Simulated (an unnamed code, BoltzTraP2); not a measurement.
# Band extrema and thermoelectric coefficients of CsRbF2 (invented, alpha-NaFeO2 type)

Wanted: the gap, valleys, effective masses and constant-relaxation-time transport of CsRbF2 (invented, alpha-NaFeO2 type).

Calculated with the unnamed code; DFT PBE, scalar-relativistic, plane waves, PAW.

### Step 1. Set-up

It takes space group R-3m (No. 166, trigonal). The conventional cell has a = 4.137 Å, b = 4.137 Å, c = 20.265 Å, α = 90.00°, β = 90.00°, γ = 120.00°. Nearest to Rb lie 6 F at 2.92 Å. Cs has 6 F at 2.92 Å nearest. Nearest to F lie 3 Cs at 2.92 Å and 3 Rb at 2.92 Å. Farther neighbours and most contacts between anions are not listed.

### Step 2. A first look on a coarse mesh

A coarse mesh with broad smearing shows cheaply whether there is a gap and how far the cell is from rest. The later settings follow from it.

Input file input.yaml:

```yaml
crystal:
  lattice:
    - [2.068287, 1.194126, 6.754998]
    - [-2.068287, 1.194126, 6.754998]
    - [0.0, -2.388252, 6.754998]
  atoms:
    - { symbol: Rb, position: [1.0, 0.0, 0.0] }
    - { symbol: Cs, position: [0.5, 0.5, 0.5] }
    - { symbol: F, position: [0.25, 0.25, 0.25] }
    - { symbol: F, position: [0.75, 0.75, 0.75] }
kpoints:
  mp_grid: { grid: [6, 6, 6] }
hamiltonian:
  xc: pbe
scf:
  occupations: { method: gaussian, width: 0.1 }
output:
  forces: true
  stress: true
  eigenvalues: true
```

Started as:

```bash
> dft run input.yaml --threads 2 --pin off --max-ram 5120MiB --backend cpu --events-out ev --progress --plain --runs-dir out
```

Numbers of over 12 decimals in the logs are rounded to 6 here.

The program printed:

```text
basis.fft_grid_basis auto: the FFT boxes are laid along the combinations [[1, 0, -1], [0, 1, -1], [0, 0, 1]] of the cell's own vectors, 4.137, 4.137 and 7.165 Å long. The dense box has 30×30×48 points. Along the cell's own vectors, as sized, it would have 48×48×48, 2.56 times as many. Of the 12 symmetry operations that the crystal satisfies within crystal.symmetry.tolerance (time reversal apart; of a slab, those that [...]
Engine: dft, x86_64-unknown-linux-gnu
Pseudopotentials: kind: paw
Pseudopotential: Rb, paw, valence charge 9, recommended cutoff 420 eV (normal), Rb.paw
Pseudopotential: Cs, paw, valence charge 9, recommended cutoff 420 eV (normal), Cs.paw
Pseudopotential: F, paw, valence charge 7, recommended cutoff 420 eV (normal), F.paw
Functional definition: PBE
  parameter kappa = 0.804
  parameter beta = 0.066725
  exchange = pbe_x(kappa = kappa, mu = beta*pi^2/3)
  correlation = pbe_c(beta = beta)
Crystal: 4 atoms, lattice volume = 100.101 Å³
Basis set: ecut = 420 eV, 1919 PW (Γ), FFT grids on a1−a3, a2−a3, a3, exchange–correlation on 60×60×96 points (8 copies of the dense FFT grid, shifted against one another)
Bands: 20, of which v1, the nominal top of the filled ones, is band 16 counted from 1 (15 counted from 0)
Symmetry: 12 space group operations
Space group: R-3m (ITA 166), of the structure as read, at distance tolerance 4.6e-5 Å
k-points: 32 of 216
Non-local potential: Rb, projectors of the file, l = 0: 3, l = 1: 2, l = 2: 2
Non-local potential: Cs, projectors of the file, l = 0: 3, l = 1: 2, l = 2: 2, l = 3: 2
Non-local potential: F, projectors of the file, l = 0: 2, l = 1: 2, l = 2: 1
PAW form: soft (Blöchl's): semilocal exchange-correlation on the pseudo side does not see the compensation charge
PAW one-centre angular grid: Rb, 110 points (default); XC on 64 Gauss nodes
PAW one-centre angular grid: Cs, 194 points (default); XC on 64 Gauss nodes
PAW one-centre angular grid: F, 110 points (default); XC on 64 Gauss nodes
Initial density: superposition of atomic densities (neutral atoms: chi_scale 0, normalization atom), corrected by the library's trained network
Initial wavefunctions: pseudopotential atomic-orbital guess
Functional: x = pbe(κ = 0.804, μ = 0.219515), c = pbe(β = 0.066725)
SCF iter   1: F=—  HF=-10559.793080 eV  |F-HF|=—  |Δ(HF+E_count)|=         —  Δρ=7.18e-4  dr2=4.53e-4  ethr=1.77e-3  ⟨swp⟩=6.7  Hψ=3408  notcnv=0
preconditioner: auto → Resta (q_TF=auto, 2.256 Å⁻¹)  ε∞=3.0  [insulator: Δε(μ)=5.457 eV  Ē_g=14.427 eV  σ=0.100 eV  W_gap=1.00  n_scr=22 (ndim 8)  ℏωp=20.3 eV  f_vac=0.084  D(μ)=0.00/eV (n_scr^D=0)  ε∞_Penn≈3.0]
SCF iter   2: F=—  HF=-10559.793022 eV  |F-HF|=—  |Δ(HF+E_count)|=   5.74e-5  Δρ=4.72e-4  dr2=1.48e-4  ethr=1.42e-6  ⟨swp⟩=3.5  Hψ=1836  notcnv=0
SCF iter   3: F=—  HF=-10559.793069 eV  |F-HF|=—  |Δ(HF+E_count)|=   4.67e-5  Δρ=1.89e-4  dr2=3.37e-5  ethr=4.63e-7  ⟨swp⟩=2.0  Hψ=832  notcnv=0
SCF iter   4: F=—  HF=-10559.793131 eV  |F-HF|=—  |Δ(HF+E_count)|=   6.22e-5  Δρ=5.80e-5  dr2=2.59e-6  ethr=1.05e-7  ⟨swp⟩=2.0  Hψ=1064  notcnv=0
SCF iter   5: F=—  HF=-10559.793132 eV  |F-HF|=—  |Δ(HF+E_count)|=   3.94e-7  Δρ=2.90e-5  dr2=8.29e-7  ethr=8.08e-9  ⟨swp⟩=2.9  Hψ=1176  notcnv=0
SCF iter   6: F=-10559.793132 eV  HF=-10559.793132 eV  |F-HF|=1.11e-8  |Δ(HF+E_count)|=   1.12e-7  Δρ=4.89e-6  dr2=2.97e-8  ethr=3.13e-10  ⟨swp⟩=3.9  Hψ=3203  notcnv=0
SCF 1 converged in 6 iterations: F = -10559.793132 eV  dr2 = 2.97e-8
  greatest PAW one-centre occupation: 0.973 electrons in one spin orbital (limit 2), on the Rb atom at site 0 (counted from 0), in its partial waves of l = 0
SCF converged after 6 iterations
Free energy (F): -10559.793132 eV
Harris-Foulkes:  -10559.793132 eV  (|F-HF|=1.11e-8)
Internal energy: -10559.793132 eV  (E = F + TS)
E sigma→0 (E₀):  -10559.793132 eV
Fermi energy:    5.255727 eV
--- Per-component energies (eV) ---
  E_band       = -160.259290
  E_kinetic    = 751.164116
  E_local      = -2005.314646  (includes V_loc(G=0)·N_el)
  E_nonlocal   = 349.859165
  E_hartree    = 702.749852
  E_xc         = -468.010737
  E_vxc        = -472.424137  (∫ρ·V_xc dr)
  E_paw        = -8085.148486  (= ΣΔE_a)
  E_vpaw       = -189.041495  (= ΣTr[D̂ρ^β])
  E_aug_tail   = 0.004108  (compensation charges beyond the density's cutoff)
  E_ewald      = -1805.096504
  E_smearing   = -0.000000  (= −TS)
  E_closure    = 0.000000  (closes the sum)
  Σ components = -10559.793132   (vs F -10559.793132, Δ=0.00e0)
--- Forces (eV/Å), atoms counted from 1 ---
  atom   1  Rb    -0.00000000     0.00000000     0.00000000
  atom   2  Cs     0.00000000     0.00000000     0.00000000
  atom   3  F      0.00000000    -0.00000000     0.38147730
  atom   4  F      0.00000000     0.00000000    -0.38147730
  max |Σ_I F_I| component: 9.86e-32 eV/Å
--- Stress (GPa, compression-positive) ---
        1.331036       0.000000       0.000000
        0.000000       1.331036      -0.000000
        0.000000      -0.000000       1.267087
  P = ⅓ Tr σ = 1.3097 GPa (13.097 kbar)
--- Band table (eV; the first three rows and the last of 32) ---
  k-point 0: bands = [... 12 lower, 1.8609, 2.2418, 2.2560, 2.2560, 7.9777, 9.8041, 11.3970, 11.3970]
  k-point 1: bands = [... 12 lower, 1.9910, 2.1377, 2.2248, 2.2486, 8.6151, 10.1338, 10.8110, 11.7659]
  k-point 2: bands = [... 12 lower, 1.9897, 2.1750, 2.2515, 2.4497, 9.7503, 9.9100, 10.8111, 11.5200]
  k-point 31: bands = [... 12 lower, 1.9958, 1.9958, 2.1125, 2.1125, 9.2052, 9.5264, 10.7116, 11.4198]
```

The job ended after 2 s (2 threads of Intel Xeon Platinum 8175M at 2.50GHz (Skylake/Cascade Lake), shared host; peak memory 0.43 GiB; 3.7 s of CPU time).

Numbers from this step:

- free energy: -10559.7931 eV
- pressure: 1.310 GPa
- energy per atom: -2639.9483 eV
- volume per atom: 25.03 Å³
- VBM k: 0, -0.5, -0.5
- CBM k: 0, 0, 0
- gap on the ground-state mesh: 5.446 eV
- direct gap on the ground-state mesh: 5.722 eV

Force by atom:

```
atom  x (eV/Å)  y (eV/Å)  z (eV/Å)   size
 Rb1     0.000     0.000     0.000  0.000
 Cs2     0.000     0.000     0.000  0.000
  F3     0.000     0.000     0.381  0.381
  F4     0.000     0.000    -0.381  0.381
```

The cell starts compressed (1.3 GPa), and the mesh shows a gap of 5.45 eV.

### Step 3. Relaxation

Gaps and masses hang on the geometry, which is therefore relaxed at this level first.

input.yaml, the sections that differ from step 2:

```yaml
scf:
  occupations: { method: gaussian, width: 0.02 }
output:
  forces: true
  stress: true
  eigenvalues: true
  write_density: true
  write_potential: true
  elf: true
  volumetric_format: npy
relax:
  adjacent_minimum: "off"
  f_tol: 0.005
  max_steps: 80
  cell: { stress_tol: 0.05 }
# crystal, kpoints, hamiltonian: as in step 2
```

The program printed:

```text
[...]
Crystal: 4 atoms, lattice volume = 100.101 Å³
Basis set: ecut = 420 eV, 1919 PW (Γ), FFT grids on a1−a2, a2, −a2+a3, exchange–correlation on 60×96×60 points (8 copies of the dense FFT grid, shifted against one another)
Bands: 20, of which v1, the nominal top of the filled ones, is band 16 counted from 1 (15 counted from 0)
Symmetry: 12 space group operations
[...]
k-points: 32 of 216
[...]
SCF iter   1: F=—  HF=-10559.792970 eV  |F-HF|=—  |Δ(HF+E_count)|=         —  Δρ=7.08e-4  dr2=4.45e-4  ethr=1.77e-3  ⟨swp⟩=7.2  Hψ=3535  notcnv=0
[...]
SCF iter   6: F=-10559.793132 eV  HF=-10559.793132 eV  |F-HF|=1.13e-8  |Δ(HF+E_count)|=   1.19e-7  Δρ=4.72e-6  dr2=2.80e-8  ethr=3.13e-10  ⟨swp⟩=7.6  Hψ=4740  notcnv=0
SCF 1 converged in 6 iterations: F = -10559.793132 eV  dr2 = 2.80e-8
[...]
relax step   1: F+E_penalty+E_count = -10559.79313184 eV  Δ(F+E_penalty+E_count) = +0.000e0 eV  max|allowed force component| = 3.815e-1 eV/Å  Δτ_max = 0.0000 Å  P = +1.310 GPa  Ω = 100.101 Å³  (6 SCF iters, dr2 threshold 1.00e-7 eV, accepted)
Crystal: 4 atoms, lattice volume = 104.694 Å³
Basis set: ecut = 420 eV, 1973 PW (Γ), FFT grids on a1−a2, a2, −a2+a3, exchange–correlation on 60×96×60 points (8 copies of the dense FFT grid, shifted against one another)
[...]
iter 1 solved again at ethr=1.28e-3 eV; its pass at ethr=3.10e-3 eV (dr2=4.10e-1 eV) is discarded
[...]
SCF iter   7: F=-10559.804834 eV  HF=-10559.804834 eV  |F-HF|=2.33e-8  |Δ(HF+E_count)|=   3.87e-7  Δρ=3.71e-6  dr2=1.17e-8  ethr=1.25e-9  ⟨swp⟩=10.9  Hψ=5521  notcnv=0
SCF 2 converged in 7 iterations: F = -10559.804834 eV  dr2 = 1.17e-8
relax step   2: F+E_penalty+E_count = -10559.80483404 eV  Δ(F+E_penalty+E_count) = -1.170e-2 eV  max|allowed force component| = 3.220e-1 eV/Å  Δτ_max = 0.1950 Å  P = -0.309 GPa  Ω = 104.694 Å³  energy of the carried Pulay correction = -6.547e-3 eV  (7 SCF iters, dr2 threshold 4.00e-7 eV, accepted)
Crystal: 4 atoms, lattice volume = 103.739 Å³
[...]
SCF iter   6: F=-10559.838609 eV  HF=-10559.838609 eV  |F-HF|=8.26e-9  |Δ(HF+E_count)|=   1.20e-7  Δρ=8.97e-6  dr2=2.15e-7  ethr=1.25e-9  ⟨swp⟩=11.1  Hψ=5479  notcnv=0
SCF 3 converged in 6 iterations: F = -10559.838609 eV  dr2 = 2.15e-7
relax step   3: F+E_penalty+E_count = -10559.83860933 eV  Δ(F+E_penalty+E_count) = -3.378e-2 eV  max|allowed force component| = 2.180e-2 eV/Å  Δτ_max = 0.0895 Å  P = -0.013 GPa  Ω = 103.739 Å³  energy of the carried Pulay correction = -5.211e-3 eV  (6 SCF iters, dr2 threshold 4.00e-7 eV, accepted)
[...]
relax step   4: F+E_penalty+E_count = -10559.83892472 eV  Δ(F+E_penalty+E_count) = -3.154e-4 eV  max|allowed force component| = 1.341e-3 eV/Å  Δτ_max = 0.0069 Å  P = +0.008 GPa  Ω = 103.697 Å³  energy of the carried Pulay correction = -5.151e-3 eV  (6 SCF iters, dr2 threshold 2.97e-8 eV, accepted)
[...]
relax step   5: F+E_penalty+E_count = -10559.84541455 eV  Δ(F+E_penalty+E_count) = -6.490e-3 eV  max|allowed force component| = 1.456e-3 eV/Å  Δτ_max = 0.0000 Å  P = +0.141 GPa  Ω = 103.697 Å³  stress off target by 1.74e-1 GPa  SCF on the basis re-selected at this cell (its energy is not comparable with the rows above)  (6 SCF iters)
[...]
relax step   6: F+E_penalty+E_count = -10559.84509401 eV  Δ(F+E_penalty+E_count) = +3.205e-4 eV  max|allowed force component| = 3.161e-4 eV/Å  Δτ_max = 0.0003 Å  P = +0.049 GPa  Ω = 104.091 Å³  energy of the carried Pulay correction = -5.751e-4 eV  (5 SCF iters, dr2 threshold 7.56e-8 eV, accepted)
[...]
relax step   7: F+E_penalty+E_count = -10559.84482256 eV  Δ(F+E_penalty+E_count) = +2.714e-4 eV  max|allowed force component| = 2.217e-4 eV/Å  Δτ_max = 0.0003 Å  P = +0.001 GPa  Ω = 104.296 Å³  energy of the carried Pulay correction = -8.797e-4 eV  (5 SCF iters, dr2 threshold 8.10e-9 eV, accepted)
[...]
SCF iter   1: F=—  HF=-10559.845790 eV  |F-HF|=—  |Δ(HF+E_count)|=         —  Δρ=4.69e-5  dr2=2.96e-7  ethr=7.40e-7  ⟨swp⟩=3.1  Hψ=5277  notcnv=0
eigensolver tolerance schedule: the retry pair's looser diagonalisation over-reported the residual by 797.84 of it (diagonalisation noise at 0.24 of the residual, at the tolerance the schedule requests for it); recorded, not acted on — ethr = c·dr2/N_el stays at c = 1.0e-1
[...]
SCF iter   2: F=—  HF=-10559.845790 eV  |F-HF|=—  |Δ(HF+E_count)|=   1.91e-7  Δρ=1.98e-5  dr2=8.45e-8  ethr=9.26e-10  ⟨swp⟩=2.9  Hψ=1500  notcnv=0
[...]
SCF iter   5: F=-10559.845794 eV  HF=-10559.845794 eV  |F-HF|=2.91e-11  |Δ(HF+E_count)|=  3.60e-10  Δρ=9.05e-8  dr2=5.63e-12  ethr=1.00e-12  ⟨swp⟩=6.7  Hψ=3237  notcnv=0
SCF 8 converged in 5 iterations: F = -10559.845794 eV  dr2 = 5.63e-12
relax step   8: F+E_penalty+E_count = -10559.84579403 eV  Δ(F+E_penalty+E_count) = -9.715e-4 eV  max|allowed force component| = 2.329e-4 eV/Å  Δτ_max = 0.0000 Å  P = +0.010 GPa  Ω = 104.296 Å³  stress off target by 1.60e-2 GPa  SCF on the basis re-selected at this cell (its energy is not comparable with the rows above)  (5 SCF iters)
[...]
SCF converged after 5 iterations
Free energy (F): -10559.845794 eV
[...]
Internal energy: -10559.845794 eV  (E = F + TS)
E sigma→0 (E₀):  -10559.845794 eV
Fermi energy:    4.841661 eV
[...]
--- Forces (eV/Å), atoms counted from 1 ---
  atom   1  Rb     0.00000000    -0.00000000    -0.00000000
  atom   2  Cs     0.00000000     0.00000000    -0.00000000
  atom   3  F      0.00000000     0.00000000     0.00023289
  atom   4  F     -0.00000000    -0.00000000    -0.00023289
  max |Σ_I F_I| component: 2.89e-19 eV/Å
--- Stress (GPa, compression-positive) ---
        0.006449       0.000000      -0.000000
        0.000000       0.006449      -0.000000
       -0.000000      -0.000000       0.015954
  P = ⅓ Tr σ = 0.0096 GPa (0.096 kbar)
--- Band table (eV; the first three rows and the last of 32) ---
  k-point 0: bands = [... 12 lower, 1.6373, 1.9702, 1.9702, 1.9878, 7.5364, 9.1645, 10.8179, 10.8179]
  k-point 1: bands = [... 12 lower, 1.7575, 1.8361, 1.9526, 1.9565, 8.1834, 9.4739, 10.2484, 11.2977]
  k-point 2: bands = [... 12 lower, 1.7648, 1.8884, 1.9208, 2.0923, 9.0502, 9.5835, 10.5398, 10.9996]
  k-point 31: bands = [... 12 lower, 1.7977, 1.7977, 1.8022, 1.8022, 8.6128, 9.0439, 10.2074, 11.0757]
--- Relaxed structure (6 steps of the walk, 6 accepted, 2 SCFs on fresh bases) ---
  F+E_penalty+E_count = -10559.84579403 eV   max|allowed force component| = 2.329e-4 eV/Å   (the final SCF, on the basis selected at the relaxed cell)
  cell:  # Å, volume = 104.2958 Å³
    - [2.094957, 1.209524, 6.860030]
    - [-2.094957, 1.209524, 6.860030]
    - [0, -2.419048, 6.860030]
  atoms:
    - { symbol: Rb, position: [1.0, 5.551115123125783e-17, 0.0] }
    - { symbol: Cs, position: [0.5, 0.5, 0.5] }
    - { symbol: F, position: [0.254836, 0.254836, 0.254836] }
    - { symbol: F, position: [0.745164, 0.745164, 0.745164] }
```

It took 18 s on 2 threads; peak memory 0.48 GiB; 34 s of CPU time.

Step by step:

```
step  energy less that of the first step (eV)  largest force component (eV/Å)  pressure (GPa)  volume (Å³)
   1                                   0.0000                          0.3815            1.31       100.10
   2                                  -0.0117                          0.3220           -0.31       104.69
   3                                  -0.0455                          0.0218           -0.01       103.74
   4                                  -0.0458                          0.0013            0.01       103.70
  5*                                  -0.0523                          0.0015            0.14       103.70
   6                                  -0.0520                          0.0003            0.05       104.09
   7                                  -0.0517                          0.0002            0.00       104.30
  8*                                  -0.0527                          0.0002            0.01       104.30
```

Relaxation steps marked * repeat the geometry before them on a plane-wave basis chosen anew for their cell, so energy and pressure can jump there.

Forces are held to the 12 operations that the run works with; a distortion that breaks them can't arise in this run.

```
conventional cell, symmetrised  before   after  change
                         a (Å)   4.137   4.190  +1.3 %
                         b (Å)   4.137   4.190  +1.3 %
                         c (Å)  20.265  20.580  +1.6 %
              volume (Å³/atom)   25.03   26.07  +4.2 %
```

The atoms that moved most (Å, as changes of fractional coordinates times the final cell):

```
atom     dx     dy      dz  length
  F4  0.000  0.000  -0.100   0.100
  F3  0.000  0.000   0.100   0.100
```

This step gave:

| Item | Value |
| --- | --- |
| free energy | -10559.8458 eV |
| pressure | 0.009618 GPa |
| energy per atom | -2639.9614 eV |
| volume per atom | 26.07 Å³ |
| gap on the ground-state mesh | 5.390 eV |
| direct gap on the ground-state mesh | 5.549 eV |

Electrostatic potential energy in the ac plane of the conventional cell at fractional y = 0.000, with atoms of Rb and Cs and F within 0.2 Å of it. With pseudopotentials it is smooth inside the atoms' cores, unlike the true potential.

Ten even steps from '0' (-34 eV) to '9' (9 eV), each cell a mean:
```
01478999998621
88999999999988
99999999999999
99998887889999
99999888889999
34899999999963
24899999999963
99999888899999
99999988999999
99999999999999
67889999999876
33358999987433
33468999987533
78899999999987
99999999999999
99999988899999
99999988899999
12799999999951
56999999999985
99998887889999
99999888889999
99999999999999
78899999999987
00268999998510
```
Columns run along a (4.2 Å; values clipped at the 3rd and 97th percentile), rows up along c (20.6 Å), edges of the conventional cell, whose origin can differ from the input's. Atoms in or near the plane, at fractional coordinates: Rb at (0.00, 0.00), Cs at (0.00, 0.50), F at (0.00, 0.25), F at (0.00, 0.75).

Valence density in the ac plane of the conventional cell at fractional y = 0.000, with atoms of Rb and Cs and F within 0.2 Å of it. It is the smooth field of the valence electrons, not physical close to the nuclei.

Ten steps, logarithmic in the rise over the least value, from '_' (0.01 × 1e0 e/Å³) to '@' (8.33 × 1e0 e/Å³), each cell a mean:
```
****++--..________..::==****
::::..____........____....::
__________..........________
________..::----::::..______
..........::::::::..........
@@##++::..__________..--**%%
@@##++::..__________..--**%%
::....__....::::::..____....
__________..::::....________
__________........__________
==--::::..____..__....::----
==++++==::..______::--++++==
==++++==::..______..--==++++
--::::....__......__....::--
__________........__________
________....::::::..________
--::..........::........::--
@@%%++--..__________..==##@@
%%**==::..__..........--++##
..____....::----::::..____..
________..::::::::....______
__________........__________
----::..____......__....::--
******==::________..--++****
```
Columns run along a (4.2 Å), rows up along c (20.6 Å), edges of the conventional cell, whose origin can differ from the input's. Atoms in or near the plane, at fractional coordinates: Rb at (0.00, 0.00), Cs at (0.00, 0.50), F at (0.00, 0.25), F at (0.00, 0.75).

ELF in the ac plane of the conventional cell at fractional y = 0.000, with atoms of Rb and Cs and F within 0.2 Å of it. It is the smooth field of the valence electrons, not physical close to the nuclei.

Values, 24 rows by 14 columns, each cell a mean:
```
0.62 0.75 0.81 0.64 0.31 0.07 0.04 0.04 0.03 0.14 0.47 0.75 0.81 0.68
0.44 0.37 0.22 0.09 0.06 0.12 0.21 0.23 0.16 0.07 0.05 0.13 0.29 0.41
0.01 0.01 0.01 0.03 0.06 0.09 0.12 0.12 0.11 0.08 0.05 0.02 0.01 0.01
0.01 0.01 0.05 0.19 0.40 0.56 0.63 0.65 0.61 0.50 0.31 0.12 0.03 0.01
0.26 0.19 0.10 0.11 0.28 0.53 0.69 0.71 0.62 0.42 0.20 0.10 0.15 0.23
0.70 0.74 0.64 0.37 0.13 0.07 0.11 0.14 0.09 0.08 0.23 0.51 0.70 0.72
0.71 0.74 0.66 0.40 0.14 0.05 0.07 0.08 0.05 0.06 0.24 0.54 0.73 0.73
0.32 0.25 0.13 0.07 0.14 0.32 0.49 0.53 0.42 0.21 0.07 0.08 0.18 0.29
0.01 0.01 0.01 0.04 0.11 0.20 0.26 0.28 0.24 0.15 0.06 0.02 0.01 0.01
0.08 0.06 0.03 0.02 0.04 0.09 0.14 0.16 0.13 0.08 0.04 0.02 0.04 0.07
0.75 0.70 0.54 0.32 0.12 0.07 0.13 0.15 0.11 0.09 0.21 0.42 0.62 0.73
0.33 0.54 0.81 0.84 0.65 0.27 0.04 0.02 0.11 0.45 0.76 0.85 0.71 0.40
0.49 0.65 0.82 0.79 0.56 0.21 0.04 0.02 0.08 0.36 0.69 0.84 0.78 0.56
0.63 0.56 0.39 0.20 0.09 0.10 0.17 0.20 0.13 0.07 0.12 0.28 0.48 0.60
0.03 0.02 0.01 0.02 0.04 0.08 0.11 0.12 0.10 0.06 0.03 0.01 0.01 0.03
0.02 0.01 0.01 0.04 0.13 0.27 0.36 0.38 0.33 0.21 0.09 0.02 0.01 0.02
0.45 0.38 0.22 0.08 0.09 0.24 0.41 0.46 0.35 0.18 0.08 0.14 0.30 0.42
0.68 0.76 0.72 0.47 0.16 0.04 0.03 0.04 0.03 0.07 0.29 0.61 0.76 0.72
0.70 0.68 0.54 0.29 0.12 0.12 0.21 0.24 0.16 0.09 0.16 0.40 0.62 0.70
0.15 0.11 0.07 0.15 0.37 0.61 0.74 0.77 0.70 0.51 0.24 0.08 0.08 0.13
0.00 0.01 0.05 0.16 0.32 0.45 0.52 0.53 0.49 0.40 0.25 0.09 0.02 0.01
0.02 0.01 0.01 0.02 0.05 0.08 0.11 0.12 0.10 0.07 0.04 0.02 0.01 0.02
0.59 0.52 0.36 0.15 0.06 0.09 0.18 0.22 0.15 0.07 0.09 0.25 0.44 0.57
0.46 0.68 0.83 0.73 0.39 0.08 0.02 0.02 0.03 0.20 0.57 0.80 0.79 0.55
```
Columns run along a (4.2 Å), rows up along c (20.6 Å), edges of the conventional cell, whose origin can differ from the input's. Atoms in or near the plane, at fractional coordinates: Rb at (0.00, 0.00), Cs at (0.00, 0.50), F at (0.00, 0.25), F at (0.00, 0.75).

[end of part 1 of 4]

[Launcher and loader lines and one remark on files are left out of these logs.]

[Logs are printed without paths, hosts, clocks, repeated set-up lines and the standing remarks that a program may print on its own settings, such as how far it seeks lower states.]

[Hosts, paths, dates, database ids (printed as entryN), source tags and the programs' standing remarks are cut or masked in the printed files.]
